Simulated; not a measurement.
# NiSe2 monolayer (2H): from the cell to its phonons, part 2 of 2

Task: relax NiSe2 monolayer (2H), then find its harmonic phonons.

DFT LDA, scalar-relativistic, plane waves, PAW; PAW set soft_1.

So far. Step 4 (Tight relaxation): The largest force component left is 0.56 meV/Å, within the tolerances set.

## (5) Modes at Γ

The zone centre comes first: it holds the modes that light can see, as far as symmetry allows. No field response is asked, since the mesh shows no gap.

The input, input.yaml:

```yaml
crystal:
  lattice:
    - [3.3451446579, 0.0, 0.0]
    - [-1.672572329, 2.8969802531, 0.0]
    - [0.0, 0.0, 30.46]
  atoms:
    - { symbol: Ni, position: [0.3333333333, 0.6666666667, 0.3282994091] }
    - { symbol: Se, position: [0.6666666667, 0.3333333333, 0.3723234371] }
    - { symbol: Se, position: [0.6666666667, 0.3333333333, 0.2842753811] }
  periodic: [true, true, false]
kpoints:
  mp_grid: { grid: [18, 18, 1] }
hamiltonian:
  xc: lda
  pseudopotentials: { kind: paw, paw: { folder: soft_1 }, xc_functional: pbe }
scf:
  occupations: { method: methfessel_paxton, width: 0.2 }
output:
  eigenvalues: true
phonons:
  method: dfpt
```

Run with:

```bash
dft run input.yaml --threads 4 --pin off --max-ram 16384MiB --backend cpu --events-out ev --progress --plain --runs-dir out
```

Numbers of over 12 decimals in the logs are rounded to 6 here.

Log:

```text
Warning: crystal.symmetry: narrowed to the stabiliser of the run's FFT grids — unitary ops 12 → 6. A phonons.method: dfpt run fills in the rows of the dynamical matrix that it does not solve by its symmetry operations, which is exact only for operations that map its FFT grids onto themselves: filled in by any other, the frequencies could depend on the order in which like atoms are typed, or, by more than the grids' own error, on where the crystal sits among the grids' points. Excluded: 6 operations. The run can therefore solve more perturbations, solve them on more k-points, or both, and cost more. [rest of the remark cut]
[...]
Crystal: 3 atoms, lattice volume = 295.182 Å³
Basis set: ecut = 420 eV, 5825 PW (Γ), exchange–correlation on 48×48×432 points (8 copies of the dense FFT grid, shifted against one another)
Bands: 30, of which v1, the nominal top of the filled ones, is band 25 counted from 1 (24 counted from 0)
Symmetry: 12 space group operations
k-points: 91 of 324 (irreducible under 2 space group operations, time reversal used)
[...]
SCF iter   1: F=—  HF=-16541.753776 eV  |F-HF|=—  |Δ(HF+E_count)|=         —  Δρ=5.87e-2  dr2=1.27e1  ethr=3.10e-3  ⟨swp⟩=13.5  Hψ=17104  notcnv=0
[...]
SCF iter   2: F=—  HF=-16545.294921 eV  |F-HF|=—  |Δ(HF+E_count)|=    3.54e0  S|Δr|=    0.00e0  Δρ=1.58e-1  dr2=8.47e1  ethr=3.10e-3  ⟨swp⟩=9.4  Hψ=25679  notcnv=0  recentre
automatic band count: the SCF goes on with 35 bands, as 30 were too few: they end inside the smearing window of the response
SCF iter   3: F=—  HF=-16540.483755 eV  |F-HF|=—  |Δ(HF+E_count)|=    4.81e0  S|Δr|=    0.00e0  Δρ=3.24e-2  dr2=3.61e0  ethr=3.10e-3  ⟨swp⟩=6.4  Hψ=9671  notcnv=0  defer=214
[...]
SCF iter  15: F=-16540.076386 eV  HF=-16540.076386 eV  |F-HF|=1.46e-10  |Δ(HF+E_count)|=  3.78e-10  S|Δr|=    0.00e0  Δρ=1.87e-8  dr2=7.41e-13  ethr=1.00e-12  ⟨swp⟩=10.4  Hψ=16999  notcnv=0
the search or the solves at the SCF's close seem to have found levels that the self-consistency loop had missed (the run counts 2). By its estimate they hold under 1e-12 electrons; where the run keeps them, the occupations were computed again with them
SCF 1 converged in 15 iterations: F = -16540.076386 eV  dr2 = 7.41e-13
[...]
DFPT response loops at Γ: preconditioner auto → none (partly filled bands, converged f_vac=0.788); β = 0.50; Broyden in place of MSR1
SCF converged after 15 iterations
[...]
Free energy (F): -16540.076386 eV
[...]
Internal energy: -16540.068261 eV  (E = F + TS)
E sigma→0 (E₀):  -16540.074355 eV
Entropy (-TS):   -0.008125 eV (-2.708 meV/atom)
Fermi energy:    -4.807939 eV
[...]
--- Band table (eV; the first three rows and the last of 91) ---
  k-point 0: bands = [... 21 lower, -6.7761, -6.1734, -3.7633, -3.7633, -3.4642, -3.4642, -0.9120 (-0.9123°), -0.3446 (-0.3502°), ... 6 higher]
  k-point 1: bands = [... 21 lower, -6.7912, -6.1163, -4.0178, -3.8540, -3.6873, -3.4686, -0.8112 (-0.8115°), -0.2860 (-0.2918°), ... 6 higher]
  k-point 2: bands = [... 21 lower, -6.8404, -5.9762, -4.5662, -4.2151, -4.1005, -3.4808, -0.6083 (-0.6087°), -0.1198 (-0.1256°), ... 6 higher]
  k-point 90: bands = [... 21 lower, -7.2803, -7.1510, -6.7316, -5.8574, -4.7844, -3.5524, -0.1142, 1.7956 (1.7957°), ... 6 higher]
  ° read free of the cell's end (the report's vacuum.weakly_bound_levels)
--- Phonons (Γ-DFPT): 6 representative perturbations + reference, on 91 of 324 k-points (Σ response iterations 32) ---
  ASR residual: 5.228e-5 → 0.000e0 eV/Å²; symmetrization residual: 1.978e-5 eV/Å²
  The last average, over the group as it would stand without the narrowing to the FFT grids, took up to 9.454e-6 eV/Å² of the zone centre's force constants
  ASR residual per site (eV/Å²): 3.69e-5 5.23e-5 2.43e-5
  Γ frequencies (cm⁻¹): 0.00 0.00 0.00 131.83 131.83 183.62 216.88 231.32 231.32
  non-analytic LO–TO correction: not included (Born effective charges unavailable; polar crystals: no LO–TO splitting at Γ)
```

Run time: 4 min. Hardware: 4 threads of Arm Neoverse V1, shared host; peak memory 2.6 GiB.

Reading the cycles: dr2 is the Hartree energy of the density residual (eV), the measure of convergence; HF is the Harris–Foulkes estimate of the energy, which meets the free energy F at convergence.

This step gave:

- sum-rule residual before enforcement: 5.23e-5 eV/Å²
- point group: -6m2
- highest optical mode at the zone centre (no LO-TO term): 231.3 cm⁻¹
- lowest optical zone-centre mode: 131.8 cm⁻¹

Patterns of degenerate modes are one choice out of their space. The modes at Γ (shares of kinetic energy by element, %):

| mode | frequency (cm⁻¹) | symmetry | Ni % | Se % |
| --- | --- | --- | --- | --- |
| 1 | 0.0 | acoustic | 27 | 73 |
| 2 | 0.0 | acoustic | 27 | 73 |
| 3 | 0.0 | acoustic | 27 | 73 |
| 4 | 131.8 | E'' | 0 | 100 |
| 5 | 131.8 | E'' | 0 | 100 |
| 6 | 183.6 | A1' | 0 | 100 |
| 7 | 216.9 | A2'' | 73 | 27 |
| 8 | 231.3 | E' | 73 | 27 |
| 9 | 231.3 | E' | 73 | 27 |

Displacements in mode 5 (131.8 cm⁻¹), the largest set to 1:
```
Ni1  0.00  0.00  0.00
Se2 -0.31 -1.00  0.00
Se3  0.31  1.00  0.00
```

Displacements in mode 9 (231.3 cm⁻¹), the largest set to 1:
```
Ni1  0.00  1.00  0.00
Se2  0.00 -0.37  0.00
Se3  0.00 -0.37  0.00
```

Before it was imposed, the acoustic sum rule was missed by 5.2e-5 eV/Å². Small misses are needed for a sound result but don't prove that mesh and cutoff are converged. The lowest optical mode is real, 132 cm⁻¹.

## (6) Response at finite wavevector

Stability and thermal properties need the whole zone. Linear response on a 4×4×1 q mesh gives force constants as far as a supercell of that size would.

input.yaml: that of step 5 with these lines changed.

```diff
@@ -11,3 +11,3 @@
 kpoints:
-  mp_grid: { grid: [18, 18, 1] }
+  mp_grid: { grid: [20, 20, 1] }
 hamiltonian:
@@ -21 +21,10 @@
   method: dfpt
+  qmesh: [4, 4, 1]
+  temperatures: { t_max: 1000, t_step: 50 }
+  qpath:
+    path:
+      - [0.0, 0.0, 0.0]
+      - [0.5, 0.0, 0.0]
+      - [0.33333333, 0.33333333, 0.0]
+      - [0.0, 0.0, 0.0]
+    npoints: 10
```

Log:

```text
[...]
Crystal: 3 atoms, lattice volume = 295.182 Å³
Basis set: ecut = 420 eV, 5825 PW (Γ), exchange–correlation on 48×48×432 points (8 copies of the dense FFT grid, shifted against one another)
Bands: 30, of which v1, the nominal top of the filled ones, is band 25 counted from 1 (24 counted from 0)
Symmetry: 12 space group operations
k-points: 44 of 400 (irreducible under 6 space group operations, time reversal used)
[...]
SCF iter   1: F=—  HF=-16541.751511 eV  |F-HF|=—  |Δ(HF+E_count)|=         —  Δρ=5.87e-2  dr2=1.26e1  ethr=3.10e-3  ⟨swp⟩=13.3  Hψ=8258  notcnv=0
[...]
SCF iter  16: F=-16540.076840 eV  HF=-16540.076840 eV  |F-HF|=7.64e-11  |Δ(HF+E_count)|=  6.18e-11  S|Δr|=    0.00e0  Δρ=4.97e-9  dr2=9.07e-14  ethr=1.00e-12  ⟨swp⟩=14.5  Hψ=9781  notcnv=0
SCF 1 converged in 16 iterations: F = -16540.076840 eV  dr2 = 9.07e-14
[...]
phonons: the bands overlap, so this run is a metal and interpolates without the dipole-dipole term. If the crystal is really an insulator or semiconductor, its LO-TO splitting is missing
NSCF: frozen V_eff on 44 k-points
[...]
DFPT response loops at q = (0, 0, 0) (fractional): preconditioner auto → none (partly filled bands, converged f_vac=0.788); β = 0.50; Broyden in place of MSR1
[...]
SCF converged after 16 iterations
[...]
Free energy (F): -16540.076840 eV
[...]
Internal energy: -16540.070425 eV  (E = F + TS)
E sigma→0 (E₀):  -16540.075236 eV
Entropy (-TS):   -0.006414 eV (-2.138 meV/atom)
Fermi energy:    -4.806877 eV
[...]
--- Band table (eV; the first three rows and the last of 44) ---
  k-point 0: bands = [... 21 lower, -6.7750, -6.1707, -3.7601, -3.7601, -3.4607, -3.4607, -0.9108 (-0.9110°), -0.3440, ... 1 higher]
  k-point 1: bands = [... 21 lower, -6.7872, -6.1241, -3.9701, -3.8339, -3.6437, -3.4643, -0.8269 (-0.8272°), -0.2964, ... 1 higher]
  k-point 2: bands = [... 21 lower, -6.8263, -6.0043, -4.4459, -4.0954, -4.0380, -3.4744, -0.6520 (-0.6525°), -0.1604, ... 1 higher]
  k-point 43: bands = [... 21 lower, -7.4718, -7.1151, -7.0154, -5.7905, -5.0613, -3.3060, -0.0305, 0.6491, ... 1 higher]
  ° read free of the cell's end (the report's vacuum.weakly_bound_levels)
--- Phonons (Γ-DFPT): 6 representative perturbations + reference (Σ response iterations 25) ---
  ASR residual: 1.958e-5 → 0.000e0 eV/Å²; symmetrization residual: 5.487e-6 eV/Å²
[...]
ASR residual per site (eV/Å²): 1.96e-5 1.95e-5 1.92e-5
  Γ frequencies (cm⁻¹): 0.00 0.00 0.00 131.98 131.98 192.95 218.76 232.14 232.14
--- Phonons (arbitrary-q DFPT): 4 irreducible q on the 4×4×1 mesh ---
  q = [0.0000, 0.0000, 0.0000] (star 1, of the zone-centre solve; hermiticity 1.29e-6, symmetrization 3.47e-10, taken by the last average 3.78e-7): -0.00 -0.00 0.00 131.98 131.98 192.95 218.76 232.14 232.14
  q = [0.0000, 0.2500, 0.0000] (star 6, 9 solved perturbations on 210 of 400 k-point pairs; hermiticity 5.59e-6, symmetrization 5.99e-10, taken by the last average 1.87e-6): 35.03 56.90 64.99 122.35 145.00 149.64 214.10 221.82 222.98
[...]
q = [0.2500, 0.2500, 0.0000] (star 6, 6 solved perturbations in 1830 linear systems a pass and spin channel, the states on 400 of 400 k-point pairs; hermiticity 9.79e-7, symmetrization 5.42e-10, taken by the last average 8.09e-7): 52.03 64.37 76.03 126.35 146.41 149.69 200.89 227.71 255.20
  sum rule: each row above includes the acoustic sum rule's correction from the zone centre's row sums; it moved no ω² by more than (0.30 cm⁻¹)²
  mesh force constants: q→R imaginary residual 3.98e-18; ASR residual 1.958e-5 → 0.000e0 eV/Å²; symmetrization residual 6.217e-15 eV/Å²
  interpolated dispersion: 31 rows × 9 modes
  density of states and harmonic sums: on the 24×24×1 q-mesh, interpolated from the force constants of a 4×4×1 supercell (no non-analytic term)
  largest difference from the sums on the solved wave vectors: F 4.76e-2 eV, S 5.89e-5 and C_V 1.15e-5 eV/K
  zero-point energy: 0.078802 eV/cell   skipped modes (ω ≤ 0): 7, of them read as no rigid motion or as one in doubt: 4 (5.208e-2 modes/cell left out, lowest -4.64 cm⁻¹)   left out of the sums: 6.37e-3 of the cell's modes: C_V's classical limit lies that fraction below 3 k_B per atom; for a crystal, a wire or a layer, F and S can be off by more, and a phonons.interpolated_qmesh denser along its periods is the remedy for the sampling
```

Wall time 27 min (4 threads); peak memory 6.5 GiB; 1.8 h of CPU time.

Numbers from this step:

```yaml
sum_rule_residual_before_enforcement: 1.96e-5 eV/Å²
lowest_frequency_on_the_path: -4.021 cm⁻¹
highest_frequency_on_the_path_or_at_a_solved_wavevector: 256.3 cm⁻¹
highest_optical_mode_at_the_zone_centre_no_lo_to_term: 232.1 cm⁻¹
lowest_optical_zone_centre_mode: 132.0 cm⁻¹
lowest_mode_on_the_q_mesh_acoustic_modes_at_gamma_apart: 35.03 cm⁻¹
```

Frequencies (cm⁻¹) solved at each irreducible wavevector; negative means imaginary. Frequencies by wavevector, by row:

| q in reciprocal lattice units | star | mode 1 | mode 2 | mode 3 | mode 4 | mode 5 | mode 6 | mode 7 | mode 8 | mode 9 |
| --- | --- | --- | --- | --- | --- | --- | --- | --- | --- | --- |
| 0 0 0 | 1 | 0 | 0 | 0 | 132 | 132 | 192.9 | 218.8 | 232.1 | 232.1 |
| 0 0.25 0 | 6 | 35 | 56.9 | 65 | 122.3 | 145 | 149.6 | 214.1 | 221.8 | 223 |
| 0 -0.5 0 | 3 | 55.6 | 63.5 | 87 | 132.2 | 140.4 | 145.9 | 221 | 232.2 | 254.5 |
| 0.25 0.25 0 | 6 | 52 | 64.4 | 76 | 126.3 | 146.4 | 149.7 | 200.9 | 227.7 | 255.2 |

Interpolated from a 4×4×1 q mesh. The phonon branches at the labelled points (cm⁻¹):

| point | branch 1 | branch 2 | branch 3 | branch 4 | branch 5 | branch 6 | branch 7 | branch 8 | branch 9 |
| --- | --- | --- | --- | --- | --- | --- | --- | --- | --- |
| Γ | 0 | 0 | 0 | 132 | 132 | 193 | 219 | 232 | 232 |
| halfway | 35 | 57 | 65 | 122 | 145 | 150 | 214 | 222 | 223 |
| M | 56 | 64 | 87 | 132 | 140 | 146 | 221 | 232 | 254 |
| halfway | 59 | 69 | 75 | 130 | 146 | 148 | 210 | 231 | 256 |
| K | 56 | 60 | 76 | 132 | 148 | 162 | 203 | 230 | 254 |
| halfway | 32 | 45 | 78 | 118 | 147 | 152 | 206 | 216 | 236 |
| Γ | 0 | 0 | 0 | 132 | 132 | 193 | 219 | 232 | 232 |

The phonon branches as a text plot (rows in cm⁻¹):

```
    251 |               ****************************
    240 |             **                            **
    229 |*******    **  **************************    ***********
    218 |**************************               ***************
    207 |                          **********       *****
    197 |***                                 *******         ****
    186 |   ****                                           **
    175 |                                                **
    164 |       **                      ***           ***
    153 |         **               ***** *********  **
    142 |     ***************************  ****************
    132 |*****        *************************            ******
    121 |     **********                       ************
    110 |
     99 |
     88 |                 ******
     77 |               **      **** *****************
     66 |         **********************   *******    ***
     56 |       ******  ***********************   **     **
     45 |     **    **                         ***  **   ****
     34 |   **    **                              *******  **
     23 | **    **                                           ***
     12 | **  **                                         **
      1 |*****                                             ******
         Γ                   M           K                      Γ
```

Tetrahedra on a 24×24×1 mesh, mean over bins of 5 cm-1. Interpolated from a 4×4×1 q mesh. Phonon density of states against wavenumber; read off at these points:

| wavenumber (cm⁻¹) | phonon density of states (1/cm⁻¹/cell) |
| --- | --- |
| -2 | 0.00933 |
| 8 | 0.00437 |
| 22 | 0.00879 |
| 32 | 0.0191 |
| 48 | 0.0375 |
| 58 | 0.0868 |
| 68 | 0.0793 |
| 72 | 0.0718 |
| 82 | 0.0147 |
| 98 | 0 |
| 108 | 0 |
| 122 | 0.0728 |
| 132 | 0.0514 |
| 148 | 0.199 |
| 158 | 0.0166 |
| 172 | 0.00456 |
| 182 | 0.00452 |
| 198 | 0 |
| 208 | 0.0340 |
| 218 | 0.0974 |
| 222 | 0.0601 |
| 228 | 0.0981 |
| 232 | 0.0520 |
| 248 | 0.0207 |
| 258 | 0.0385 |

The partial phonon density of states has structure finer than the step of the table below, so its rows give means over 10 cm⁻¹, whole bins alone (the curve runs from -14.4 to 274 cm⁻¹). Peaks (cm⁻¹: height): Ni 56.3: 0.0225, 215.9: 0.0738, 228.6: 0.0668, 254.0: 0.0397; Se 74.5: 0.0577, 128.9: 0.0765, 147.0: 0.188, 215.9: 0.0315.

Phonopy on the run's constants, 19x19x1 mesh, Gaussian sigma 2.1 cm-1. Interpolated from a 4×4×1 q mesh. Table of partial phonon density of states by wavenumber; means over each step; values in 1/cm⁻¹/cell:

| wavenumber (cm⁻¹) | Ni | Se |
| --- | --- | --- |
| 0 | 0.00121 | 0.00340 |
| 10 | 0.00129 | 0.00383 |
| 20 | 0.00234 | 0.00682 |
| 30 | 0.00440 | 0.0116 |
| 40 | 0.00950 | 0.0235 |
| 50 | 0.0135 | 0.0346 |
| 60 | 0.0191 | 0.0495 |
| 70 | 0.0183 | 0.0540 |
| 80 | 0.00964 | 0.0289 |
| 90 | 8.2e-4 | 0.00205 |
| 100 | 0 | 0 |
| 110 | 3.0e-7 | 4.1e-4 |
| 120 | 1.0e-4 | 0.0424 |
| 130 | 3.9e-4 | 0.0608 |
| 140 | 0.00348 | 0.0662 |
| 150 | 0.00450 | 0.0927 |
| 160 | 0.00188 | 0.0109 |
| 170 | 0.00109 | 0.00345 |
| 180 | 7.3e-4 | 0.00330 |
| 190 | 3.7e-4 | 0.00623 |
| 200 | 0.0144 | 0.00595 |
| 210 | 0.0414 | 0.0167 |
| 220 | 0.0580 | 0.0239 |
| 230 | 0.0502 | 0.0219 |
| 240 | 0.00912 | 0.00620 |
| 250 | 0.0217 | 0.0123 |
| 260 | 0.0116 | 0.00648 |

Symmetry leaves 4 wavevectors to solve. The lowest mode among them, the acoustic zeros apart, lies at q = (0, 0.25, 0) and is real, 35.0 cm⁻¹.

## (7) Another isotope, element Ni, natural mass 58.6934 amu

An isotope changes the mass and not the force constants, so no new electronic calculation is needed; the shifts show which modes move this element.

The same force constants with the mass of Ni changed from 58.693 to 63.928 u (phonopy, no LO-TO term). Both lists are sorted by frequency; levels can cross, so a row need not hold one and the same mode. Modes under 3 cm⁻¹ are left out. Isotope shifts, by row:

| q | rank | natural mass (cm⁻¹) | changed mass (cm⁻¹) |
| --- | --- | --- | --- |
| 0 0 0 | 4 | 132 | 132 |
| 0 0 0 | 5 | 132 | 132 |
| 0 0 0 | 6 | 192.9 | 192.9 |
| 0 0 0 | 7 | 218.8 | 212.1 |
| 0 0 0 | 8 | 232.1 | 225.1 |
| 0 0 0 | 9 | 232.1 | 225.1 |
| 0 0.25 0 | 1 | 35.03 | 34.64 |
| 0 0.25 0 | 2 | 56.9 | 56.26 |
| 0 0.25 0 | 3 | 64.99 | 64.17 |
| 0 0.25 0 | 4 | 122.3 | 122.3 |
| 0 0.25 0 | 5 | 145 | 145 |
| 0 0.25 0 | 6 | 149.6 | 148 |
| 0 0.25 0 | 7 | 214.1 | 207.4 |
| 0 0.25 0 | 8 | 221.8 | 215 |
| 0 0.25 0 | 9 | 223 | 218.7 |
| 0 -0.5 0 | 1 | 55.6 | 54.88 |
| 0 -0.5 0 | 2 | 63.54 | 62.81 |
| 0 -0.5 0 | 3 | 87.02 | 85.9 |
| 0 -0.5 0 | 4 | 132.2 | 132.2 |
| 0 -0.5 0 | 5 | 140.4 | 140.2 |
| 0 -0.5 0 | 6 | 145.9 | 145.9 |
| 0 -0.5 0 | 7 | 221 | 214.2 |
| 0 -0.5 0 | 8 | 232.2 | 225.4 |
| 0 -0.5 0 | 9 | 254.5 | 247.3 |
| 0.25 0.25 0 | 1 | 52.03 | 51.39 |
| 0.25 0.25 0 | 2 | 64.37 | 63.68 |
| 0.25 0.25 0 | 3 | 76.03 | 75.1 |
| 0.25 0.25 0 | 4 | 126.3 | 126.3 |
| 0.25 0.25 0 | 5 | 146.4 | 146.4 |
| 0.25 0.25 0 | 6 | 149.7 | 148.9 |
| 0.25 0.25 0 | 7 | 200.9 | 195.2 |
| 0.25 0.25 0 | 8 | 227.7 | 220.7 |
| 0.25 0.25 0 | 9 | 255.2 | 248.5 |

A mode of this element alone would shift by -4.18 %. The highest zone-centre frequency without the field goes from 232.1 to 225.1 cm⁻¹ (-3.0 %). The product of the frequency ratios over all optical modes at Γ is 0.912; the product rule, (m/m′)^(3k/2) (M′/M)^(3/2) with k = 1 such atoms and M the mass of the cell, gives 0.912.

## (8) Isotope substitution, element Se, natural mass 78.971 amu

The same for Se, from 78.97 to 81.92 u.

The same force constants with the mass of Se changed from 78.971 to 81.917 u (phonopy, no LO-TO term). Both lists are sorted by frequency; levels can cross, so a row need not hold one and the same mode. Modes under 3 cm⁻¹ are left out. Isotope shifts, by row:

| q | rank | natural mass (cm⁻¹) | changed mass (cm⁻¹) |
| --- | --- | --- | --- |
| 0 0 0 | 4 | 132 | 129.6 |
| 0 0 0 | 5 | 132 | 129.6 |
| 0 0 0 | 6 | 192.9 | 189.4 |
| 0 0 0 | 7 | 218.8 | 217.7 |
| 0 0 0 | 8 | 232.1 | 231 |
| 0 0 0 | 9 | 232.1 | 231 |
| 0 0.25 0 | 1 | 35.03 | 34.54 |
| 0 0.25 0 | 2 | 56.9 | 56.13 |
| 0 0.25 0 | 3 | 64.99 | 64.13 |
| 0 0.25 0 | 4 | 122.3 | 120.1 |
| 0 0.25 0 | 5 | 145 | 142.4 |
| 0 0.25 0 | 6 | 149.6 | 147.6 |
| 0 0.25 0 | 7 | 214.1 | 213.1 |
| 0 0.25 0 | 8 | 221.8 | 220.8 |
| 0 0.25 0 | 9 | 223 | 220.9 |
| 0 -0.5 0 | 1 | 55.6 | 54.88 |
| 0 -0.5 0 | 2 | 63.54 | 62.67 |
| 0 -0.5 0 | 3 | 87.02 | 85.89 |
| 0 -0.5 0 | 4 | 132.2 | 129.8 |
| 0 -0.5 0 | 5 | 140.4 | 137.9 |
| 0 -0.5 0 | 6 | 145.9 | 143.2 |
| 0 -0.5 0 | 7 | 221 | 220 |
| 0 -0.5 0 | 8 | 232.2 | 231 |
| 0 -0.5 0 | 9 | 254.5 | 253.1 |
| 0.25 0.25 0 | 1 | 52.03 | 51.35 |
| 0.25 0.25 0 | 2 | 64.37 | 63.48 |
| 0.25 0.25 0 | 3 | 76.03 | 75.03 |
| 0.25 0.25 0 | 4 | 126.3 | 124.1 |
| 0.25 0.25 0 | 5 | 146.4 | 143.8 |
| 0.25 0.25 0 | 6 | 149.7 | 147.3 |
| 0.25 0.25 0 | 7 | 200.9 | 199.8 |
| 0.25 0.25 0 | 8 | 227.7 | 226.7 |
| 0.25 0.25 0 | 9 | 255.2 | 253.5 |

A mode of this element alone would shift by -1.81 %. The highest zone-centre frequency without the field goes from 232.1 to 231.0 cm⁻¹ (-0.5 %). The product of the frequency ratios over all optical modes at Γ is 0.933; the product rule, (m/m′)^(3k/2) (M′/M)^(3/2) with k = 2 such atoms and M the mass of the cell, gives 0.933.

## (9) Outcome

```json
{
 "space group after relaxation (within 0.01 Å)": "P-6m2",
 "area per atom": "3.23 Å²",
 "electronic character": "no gap on this mesh",
 "highest optical mode at the zone centre (no LO-TO term)": "231 cm⁻¹",
 "lowest optical zone-centre mode": "132 cm⁻¹",
 "lowest mode on the q mesh (acoustic modes at Γ apart)": "35.0 cm⁻¹",
 "highest frequency on the path or at a solved wavevector": "256 cm⁻¹",
 "imaginary modes on the 4×4×1 q mesh": "none"
}
```

No mode is imaginary at the 4 irreducible wavevectors solved, but between them the interpolated path dips to 4.0i cm⁻¹, so stability is not settled. The optical modes at Γ span 132 to 231 cm⁻¹. The highest mode in this list at Γ, 231.3 cm⁻¹, is mostly motion of Ni (73 % of the kinetic energy). With no gap, or one that is small against the smearing, the frequencies hang on the k mesh and the smearing, most of all near Kohn anomalies. The phonon runs are without spin polarisation, although Ni often carries a moment. In a sheet or slab the interpolated bending branch near Γ is rough, since the rotational sum rule isn't imposed. The PAW files were made for PBE and serve the other functionals too. The starting cell was built on a prototype and not taken from a measurement. These are harmonic frequencies at zero temperature: anharmonic shifts, linewidths and thermal expansion are left out.

[Logs are printed without paths, hosts, clocks, repeated set-up lines and the standing remarks that a program may print on its own settings, such as how far it seeks lower states.]

[Hosts, paths, dates, database ids (printed as entryN), source tags and the programs' standing remarks are cut or masked in the printed files.]
